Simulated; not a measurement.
# Calculated records

### The 3-layer 1T-ZrS2 (AA) under a gate

The cell holds 9 atoms: 6 S and 3 Zr. Its edges and angles: a = 3.639 Å, b = 3.639 Å, c = 59.883 Å, α = 90.0°, β = 90.0°, γ = 120.0°. Regions: layer 1: 1T-ZrS2, 3 atoms (2 S and 1 Zr); layer 2: 1T-ZrS2, 3 atoms (2 S and 1 Zr); layer 3: 1T-ZrS2, 3 atoms (2 S and 1 Zr). Vacuum lies along c.

```xyz
9
Lattice="3.6393 0.0000 0.0000 -1.8197 3.1517 0.0000 0.0000 0.0000 59.8835" Properties=species:S:1:pos:R:3
S     1.8197    1.0506   22.7500
Zr    0.0000    0.0000   24.2125
S     0.0000    2.1012   25.6719
S     1.8197    1.0506   28.4830
Zr    0.0000    0.0000   29.9417
S     0.0000    2.1012   31.4004
S     1.8197    1.0506   34.2116
Zr    0.0000    0.0000   35.6710
S     0.0000    2.1012   37.1335
```

| Property | Result |
| --- | --- |
| method | plane-wave DFT, PBE-D3(BJ), built-in PAW (and 1 further level or step) |
| program | unnamed code |
| settings of one run | cutoff 420 eV, 48×48×1 k-mesh, Fermi-Dirac occupations, smearing width 0.02585 eV, 3 layers, stack 3-layer 1T-ZrS2 (AA), gates one, above, added electrons 0, PAW set soft 2, distance from the layer to a gate 5 Å |
| cost | 12 runs, 2.2 h in all on 4 threads of Arm Neoverse N1, shared host (the runs of this entry) |
| notes | The program’s warnings: xc potential rough in thin density. Spin-orbit coupling is left out. |
| gap with uncharged gates | 0.973 eV |
| gate voltage at 10×10¹³ holes per cm² | -8.18 V |
| gate voltage at 10×10¹³ electrons per cm² | +7.84 V |
| total capacitance near 8×10¹³ holes per cm² | 2.09 µF/cm² |

Putting 10×10¹³ holes per cm² on the layer takes -8.18 V on the gate; how far the Fermi level moves against the bands is taken for single layers without spin and with an even electron count alone. Between the first holes and the first electrons the voltage runs over 2.49 V: the drop across the plates for that charge, plus the way of the Fermi level through the region of the 0.97 eV gap. The zero of the voltage lies where the smearing puts the uncharged Fermi level.

[Logs are printed without paths, hosts, clocks, repeated set-up lines and the standing remarks that a program may print on its own settings, such as how far it seeks lower states.]

[Hosts, paths, dates, database ids (printed as entryN), source tags and the programs' standing remarks are cut or masked in the printed files.]

[Maps of the electrostatic potential energy from the program leave out the sawtooth potential of an applied field or a dipole correction, so their vacuum need not be flat; planar profiles and work functions include it.]
